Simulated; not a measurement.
# Changing one interface of ZrN/WS2/TaN, part 3 of 9

Aim: how does a layer inserted at one face change the conductance of ZrN/WS2/TaN? The lower electrode is ZrN rock salt(111), the upper one TaN rock salt(111); the barrier is WS2 3R layers (two layers in the relaxed core). In the first transport cell, after relaxation, the nearest pair of electrode and barrier is N–S at 3.37 Å, at a slant, too long for a bond, at the lower face and Ta–S at 2.66 Å, at a slant, at the upper one. A gap without bonds adds to the barrier. Added layers are forced onto the same net, whatever their own spacing. All share a net of side 3.253 Å, which strains the lower electrode by +0.0 %, the upper one by +4.1 % and the barrier by +2.6 %, against typed lattice constants near PBE's. The first steps treat the bulk electrodes alone.

PBE+D3(BJ) DFT, plane waves, PAW files (the session's first sound run).

So far: The structure; Layer spacing of the electrode, electrode ZrN rock salt(111); Layer spacing of the electrode, electrode TaN rock salt(111).

**4. Relaxing the interfaces, 14 atoms**

System of this step: ZrN/WS2/TaN. The cell holds 14 atoms: 2 Zr, 4 N, 4 S, 2 W and 2 Ta. Its edges and angles: a = 3.253 Å, b = 3.253 Å, c = 38.809 Å, α = 90.0°, β = 90.0°, γ = 120.0°. Vacuum lies along c.

The starting distances are typed guesses, too rough for a quantity that is exponential in distance. A short slab in vacuum serves: only the barrier and the layers next to it are taken over, and later cells can add or drop layers in the barrier's middle. The dipole correction removes the field that unlike faces would set up across the vacuum. Dispersion is added because the sheets are held by van der Waals forces.

input.yaml reads:

```yaml
crystal:
  lattice:
    - [3.253, 0.0, 0.0]
    - [-1.6265, 2.8171806385, 0.0]
    - [0.0, 0.0, 38.808567115]
  atoms:
    - { symbol: Zr, position: [0.33333333, 0.66666667, 0.2061400509] }
    - { symbol: "N", position: [0.66666667, 0.33333333, 0.2403545934] }
    - { symbol: Zr, position: [0.0, 0.0, 0.274569136] }
    - { symbol: "N", position: [0.33333333, 0.66666667, 0.3087836785] }
    - { symbol: S, position: [0.66666667, 0.33333333, 0.3835094469] }
    - { symbol: W, position: [0.33333333, 0.66666667, 0.4239644319] }
    - { symbol: S, position: [0.66666667, 0.33333333, 0.4644194169] }
    - { symbol: S, position: [0.33333333, 0.66666667, 0.5424090695] }
    - { symbol: W, position: [0.0, 0.0, 0.5828640545] }
    - { symbol: S, position: [0.33333333, 0.66666667, 0.6233190395] }
    - { symbol: Ta, position: [0.66666667, 0.33333333, 0.6980448079] }
    - { symbol: "N", position: [0.0, 0.0, 0.7299831883] }
    - { symbol: Ta, position: [0.33333333, 0.66666667, 0.7619215687] }
    - { symbol: "N", position: [0.66666667, 0.33333333, 0.7938599491] }
kpoints:
  mp_grid: { grid: [8, 8, 1] }
scf:
  occupations: { method: fermi_dirac, width: 0.1 }
  max_iter: 150
hamiltonian:
  xc: pbe
  dispersion: d3bj
efield:
  axis: 3
  dipole_correction: true
relax:
  f_tol: 0.04
  max_steps: 60
output:
  forces: true
```

Started as:

```
> dft run input.yaml --threads 4 --pin off --max-ram 10240MiB --backend cpu --events-out ev --progress --plain --runs-dir out
```

Numbers of over 12 decimals in the logs are rounded to 6 here.

What it wrote:

```text
[...]
Crystal: 14 atoms, lattice volume = 355.653 Å³
Basis set: ecut = 420 eV, 7065 PW (Γ), exchange–correlation on 48×48×540 points (8 copies of the dense FFT grid, shifted against one another)
Bands: 75, of which v1, the nominal top of the filled ones, is band 61 counted from 1 (60 counted from 0)
Symmetry: 6 space group operations
[...]
k-points: 10 of 64 (time reversal used)
[...]
SCF iter   1: F=—  HF=-54158.951083 eV  |F-HF|=—  |Δ(HF+E_count)|=         —  Δρ=2.33e-2  dr2=2.13e2  ethr=1.77e-3  p=-0.025 e·Å  D=-1.29e-2 V/Å  ΔV_dip=0.50 eV  dr2_dipole=2.65e2  V_vac-E_F(+/−)=6.20/5.71 eV  ⟨swp⟩=8.0  Hψ=3506  notcnv=0
efield: sawtooth ramp at fractional position 0.9500 (placed from the atoms, in the widest stretch of the axis that holds none; the zero of the levels goes with the place), width 0.1000; the density the first Hamiltonian is built on has a dipole p = -0.025 e·Å; the dipole correction subtracts the counter field D = -1.29e-2 V/Å, which shifts the + side's vacuum level by +0.50 eV against the − side's; the planar-averaged density in the ramp window peaks in size at 8.9e-5 e/Å³
[...]
SCF iter   2: F=—  HF=-54158.417962 eV  |F-HF|=—  |Δ(HF+E_count)|=   5.33e-1  Δρ=2.29e-2  dr2=4.93e1  ethr=1.77e-3  p=-0.235 e·Å  D=-1.20e-1 V/Å  ΔV_dip=4.64 eV  dr2_dipole=2.91e1  V_vac-E_F(+/−)=8.51/3.87 eV  ⟨swp⟩=3.5  Hψ=1317  notcnv=0
[...]
SCF iter  10: F=-54157.719001 eV  HF=-54157.719039 eV  |F-HF|=3.76e-5  |Δ(HF+E_count)|=   3.19e-6  Δρ=3.54e-5  dr2=3.88e-5  ethr=3.28e-8  p=-0.161 e·Å  D=-8.17e-2 V/Å  ΔV_dip=3.17 eV  dr2_dipole=2.75e-6  V_vac-E_F(+/−)=7.64/4.47 eV  ⟨swp⟩=4.1  Hψ=3121  notcnv=0
WARN: efield: at this solve's end the planar-averaged density reaches 2.43e-5 e/Å³ inside the ramp window [0.9242, 0.0758] (bound 1e-5 e/Å³); the window's nearer edge stands 5.06 Å from this solve's nearest atom along the axis. Its work functions, free energy, forces, stress, dipole, levels and responses can be off, and this figure does not tell by how much. A short vacuum, a low `basis.ecutwfc` or `basis.ecutrho_ratio` and negative occupations (`scf.occupations.method`) can put density there. See the manual's quickstart, § The vacuum guard
SCF 1 converged in 10 iterations: F = -54157.719001 eV  dr2 = 3.88e-5
[...]
relax step   1: F+E_penalty+E_count = -54157.71900087 eV  Δ(F+E_penalty+E_count) = +0.000e0 eV  max|allowed force component| = 4.978e0 eV/Å  Δτ_max = 0.0000 Å  (10 SCF iters, dr2 threshold 4.00e-5 eV, accepted)
[...]
SCF iter   1: F=—  HF=-54160.303193 eV  |F-HF|=—  |Δ(HF+E_count)|=         —  Δρ=2.04e-2  dr2=3.20e0  ethr=2.58e-3  p=-0.161 e·Å  D=-8.17e-2 V/Å  ΔV_dip=3.17 eV  dr2_dipole=1.13e-1  V_vac-E_F(+/−)=7.55/4.38 eV  ⟨swp⟩=1.0  Hψ=3131  notcnv=0  defer=1
efield: sawtooth ramp at fractional position 0.9500 (handed on by an earlier solve), width 0.1000; the density the first Hamiltonian is built on has a dipole p = -0.161 e·Å; the dipole correction subtracts the counter field D = -8.17e-2 V/Å, which shifts the + side's vacuum level by +3.17 eV against the − side's; the planar-averaged density in the ramp window peaks in size at 2.1e-5 e/Å³
[...]
SCF iter   2: F=—  HF=-54160.077599 eV  |F-HF|=—  |Δ(HF+E_count)|=   2.26e-1  Δρ=1.52e-2  dr2=1.27e0  ethr=2.58e-3  p=-0.028 e·Å  D=-1.42e-2 V/Å  ΔV_dip=0.55 eV  dr2_dipole=5.06e-1  V_vac-E_F(+/−)=5.06/4.51 eV  ⟨swp⟩=3.3  Hψ=1417  notcnv=0  defer=1
[...]
SCF iter   9: F=-54159.856452 eV  HF=-54159.856504 eV  |F-HF|=5.14e-5  |Δ(HF+E_count)|=   2.42e-5  Δρ=5.32e-5  dr2=3.95e-5  ethr=8.20e-8  p=-0.081 e·Å  D=-4.14e-2 V/Å  ΔV_dip=1.61 eV  dr2_dipole=2.80e-5  V_vac-E_F(+/−)=6.22/4.61 eV  ⟨swp⟩=3.9  Hψ=2826  notcnv=0
[...]
SCF 2 converged in 9 iterations: F = -54159.856452 eV  dr2 = 3.95e-5
relax step   2: F+E_penalty+E_count = -54159.85645230 eV  Δ(F+E_penalty+E_count) = -2.137e0 eV  max|allowed force component| = 2.281e0 eV/Å  Δτ_max = 0.1995 Å  (9 SCF iters, dr2 threshold 1.00e-4 eV, accepted)
SCF iter   1: F=—  HF=-54160.589648 eV  |F-HF|=—  |Δ(HF+E_count)|=         —  Δρ=1.35e-2  dr2=1.49e1  ethr=3.10e-3  p=-0.081 e·Å  D=-4.14e-2 V/Å  ΔV_dip=1.61 eV  dr2_dipole=1.42e1  V_vac-E_F(+/−)=6.07/4.46 eV  ⟨swp⟩=5.9  Hψ=2260  notcnv=0  defer=1
[...]
SCF iter   9: F=-54160.316224 eV  HF=-54160.316242 eV  |F-HF|=1.84e-5  |Δ(HF+E_count)|=   3.29e-5  Δρ=6.83e-5  dr2=4.20e-5  ethr=8.20e-8  p=-0.047 e·Å  D=-2.37e-2 V/Å  ΔV_dip=0.92 eV  dr2_dipole=7.31e-6  V_vac-E_F(+/−)=5.64/4.72 eV  ⟨swp⟩=3.1  Hψ=2859  notcnv=0
[...]
SCF 3 converged in 9 iterations: F = -54160.316224 eV  dr2 = 4.20e-5
relax step   3: F+E_penalty+E_count = -54160.31622381 eV  Δ(F+E_penalty+E_count) = -4.598e-1 eV  max|allowed force component| = 5.835e-1 eV/Å  Δτ_max = 0.1938 Å  (9 SCF iters, dr2 threshold 1.00e-4 eV, accepted)
[... from here on, the SCF cycles and remarks between the steps are left out ...]
relax step   4: F+E_penalty+E_count = -54160.46095169 eV  Δ(F+E_penalty+E_count) = -1.447e-1 eV  max|allowed force component| = 8.242e-1 eV/Å  Δτ_max = 0.1923 Å  (9 SCF iters, dr2 threshold 2.23e-5 eV, accepted)
relax step   5: F+E_penalty+E_count = -54160.61295254 eV  Δ(F+E_penalty+E_count) = -1.520e-1 eV  max|allowed force component| = 8.518e-1 eV/Å  Δτ_max = 0.1943 Å  (9 SCF iters, dr2 threshold 4.44e-5 eV, accepted)
relax step   6: F+E_penalty+E_count = -54160.69106269 eV  Δ(F+E_penalty+E_count) = -7.811e-2 eV  max|allowed force component| = 5.197e-1 eV/Å  Δτ_max = 0.1943 Å  (8 SCF iters, dr2 threshold 1.00e-4 eV, accepted)
relax step   7: F+E_penalty+E_count = -54160.75416907 eV  Δ(F+E_penalty+E_count) = -6.311e-2 eV  max|allowed force component| = 1.816e-1 eV/Å  Δτ_max = 0.1938 Å  (9 SCF iters, dr2 threshold 1.00e-4 eV, accepted)
relax step   8: F+E_penalty+E_count = -54160.78357802 eV  Δ(F+E_penalty+E_count) = -2.941e-2 eV  max|allowed force component| = 1.270e-1 eV/Å  Δτ_max = 0.1951 Å  (10 SCF iters, dr2 threshold 4.03e-6 eV, accepted)
relax step   9: F+E_penalty+E_count = -54160.78952392 eV  Δ(F+E_penalty+E_count) = -5.946e-3 eV  max|allowed force component| = 1.089e-1 eV/Å  Δτ_max = 0.1949 Å  (11 SCF iters, dr2 threshold 1.97e-6 eV, accepted)
relax step  10: F+E_penalty+E_count = -54160.79067303 eV  Δ(F+E_penalty+E_count) = -1.149e-3 eV  max|allowed force component| = 1.101e-1 eV/Å  Δτ_max = 0.0818 Å  (9 SCF iters, dr2 threshold 5.80e-6 eV, accepted)
relax step  11: F+E_penalty+E_count = -54160.79265194 eV  Δ(F+E_penalty+E_count) = -1.979e-3 eV  max|allowed force component| = 1.424e-2 eV/Å  Δτ_max = 0.0400 Å  (7 SCF iters, dr2 threshold 8.90e-6 eV, accepted)
[...]
SCF iter   5: F=-54160.792658 eV  HF=-54160.792658 eV  |F-HF|=9.28e-8  |Δ(HF+E_count)|=   1.54e-9  Δρ=1.44e-6  dr2=7.52e-8  ethr=8.20e-11  p=-0.059 e·Å  D=-3.02e-2 V/Å  ΔV_dip=1.17 eV  dr2_dipole=2.31e-8  V_vac-E_F(+/−)=5.88/4.71 eV  ⟨swp⟩=5.9  Hψ=2751  notcnv=0
SCF 12 converged in 5 iterations: F = -54160.792658 eV  dr2 = 7.52e-8
relax step  12: F+E_penalty+E_count = -54160.79265770 eV  Δ(F+E_penalty+E_count) = -5.766e-6 eV  max|allowed force component| = 1.384e-2 eV/Å  Δτ_max = 0.0000 Å  (5 SCF iters, accepted)
SCF converged after 5 iterations
Free energy (F): -54160.792658 eV
[...]
Internal energy: -54160.552558 eV  (E = F + TS)
E sigma→0 (E₀):  -54160.672608 eV
Entropy (-TS):   -0.240100 eV (-17.150 meV/atom)
Fermi energy:    6.153001 eV
Dipole field:    D = -0.030346 V/Å  (p = -0.059645 e·Å, saw-weighted, corrected)
Work function:   Φ+ = 5.8863 eV   Φ− = 4.7086 eV
Levels:          The Fermi level and band energies are counted from a zero that moves with the ramp; work functions are not
[...]
--- Forces (eV/Å), atoms counted from 1 ---
  atom   1  Zr     0.00000000    -0.00000000     0.00300179
  atom   2  N     -0.00000000     0.00000000    -0.00284448
  atom   3  Zr     0.00000000    -0.00000000    -0.00734112
  atom   4  N      0.00000000     0.00000000    -0.00194347
  atom   5  S      0.00000000    -0.00000000     0.01384610
  atom   6  W      0.00000000     0.00000000    -0.01077779
  atom   7  S     -0.00000000    -0.00000000    -0.00284047
  atom   8  S      0.00000000     0.00000000     0.00454748
  atom   9  W      0.00000000    -0.00000000    -0.00331641
  atom  10  S     -0.00000000    -0.00000000     0.00290091
  atom  11  Ta     0.00000000     0.00000000     0.00548597
  atom  12  N      0.00000000     0.00000000     0.00249038
  atom  13  Ta     0.00000000    -0.00000000    -0.00534378
  atom  14  N     -0.00000000    -0.00000000     0.00224053
  max |Σ_I F_I| component: 1.06e-4 eV/Å
--- Relaxed structure (12 steps of the walk, 12 accepted, 0 SCFs on fresh bases) ---
  F+E_penalty+E_count = -54160.79265770 eV   max|allowed force component| = 1.384e-2 eV/Å
  atoms:
    - { symbol: Zr, position: [0.333333, 0.666667, 0.228440] }
    - { symbol: N, position: [0.666667, 0.333333, 0.256022] }
    - { symbol: Zr, position: [7.930164505920442e-18, -1.4161007883808683e-17, 0.299353] }
    - { symbol: N, position: [0.333333, 0.666667, 0.319635] }
    - { symbol: S, position: [0.666667, 0.333333, 0.391816] }
    - { symbol: W, position: [0.333333, 0.666667, 0.431549] }
    - { symbol: S, position: [0.666667, 0.333333, 0.471160] }
    - { symbol: S, position: [0.333333, 0.666667, 0.543677] }
    - { symbol: W, position: [7.930164505921562e-18, -1.4161007883806443e-17, 0.582127] }
    - { symbol: S, position: [0.333333, 0.666667, 0.627554] }
    - { symbol: Ta, position: [0.666667, 0.333333, 0.676123] }
    - { symbol: N, position: [7.930164505921562e-18, -1.4161007883806443e-17, 0.705498] }
    - { symbol: Ta, position: [0.333333, 0.666667, 0.739748] }
    - { symbol: N, position: [0.666667, 0.333333, 0.761442] }
```

Wall time 68 s (4 threads of Arm Neoverse V2, shared host); peak memory 1 GiB.

The steps of the relaxation:

```
step  energy less that of the first step (eV)  largest force component (eV/Å)
   1                                   0.0000                          4.9776
   2                                  -2.1375                          2.2814
   3                                  -2.5972                          0.5835
   4                                  -2.7420                          0.8242
   5                                  -2.8940                          0.8518
   6                                  -2.9721                          0.5197
   7                                  -3.0352                          0.1816
   8                                  -3.0646                          0.1270
   9                                  -3.0705                          0.1089
  10                                  -3.0717                          0.1101
  11                                  -3.0737                          0.0142
  12                                  -3.0737                          0.0138
```

Forces are held to the 6 operations that the run works with; a distortion that breaks them can't arise in this run.

The atoms that moved most (Å):

```
atom     dx     dy      dz  length
 N14  0.000  0.000  -1.258   1.258
 Zr3  0.000  0.000   0.962   0.962
 N12  0.000  0.000  -0.950   0.950
 Zr1  0.000  0.000   0.865   0.865
Ta13  0.000  0.000  -0.861   0.861
Ta11  0.000  0.000  -0.851   0.851
  N2  0.000  0.000   0.608   0.608
  N4  0.000  0.000   0.421   0.421
```

Numbers from this step:

- free energy: -54160.7927 eV
- Fermi energy: 6.153 eV

The largest force component on a free atom ends at 0.014 eV/Å. At one or more of this run's solves the program warned of density in the dipole ramp over its bound, where dipole, forces and levels can be off.

(Part 3 of 9 ends here.)

[Logs are printed without paths, hosts, clocks, repeated set-up lines and the standing remarks that a program may print on its own settings, such as how far it seeks lower states.]

[Hosts, paths, dates, database ids (printed as entryN), source tags and the programs' standing remarks are cut or masked in the printed files.]
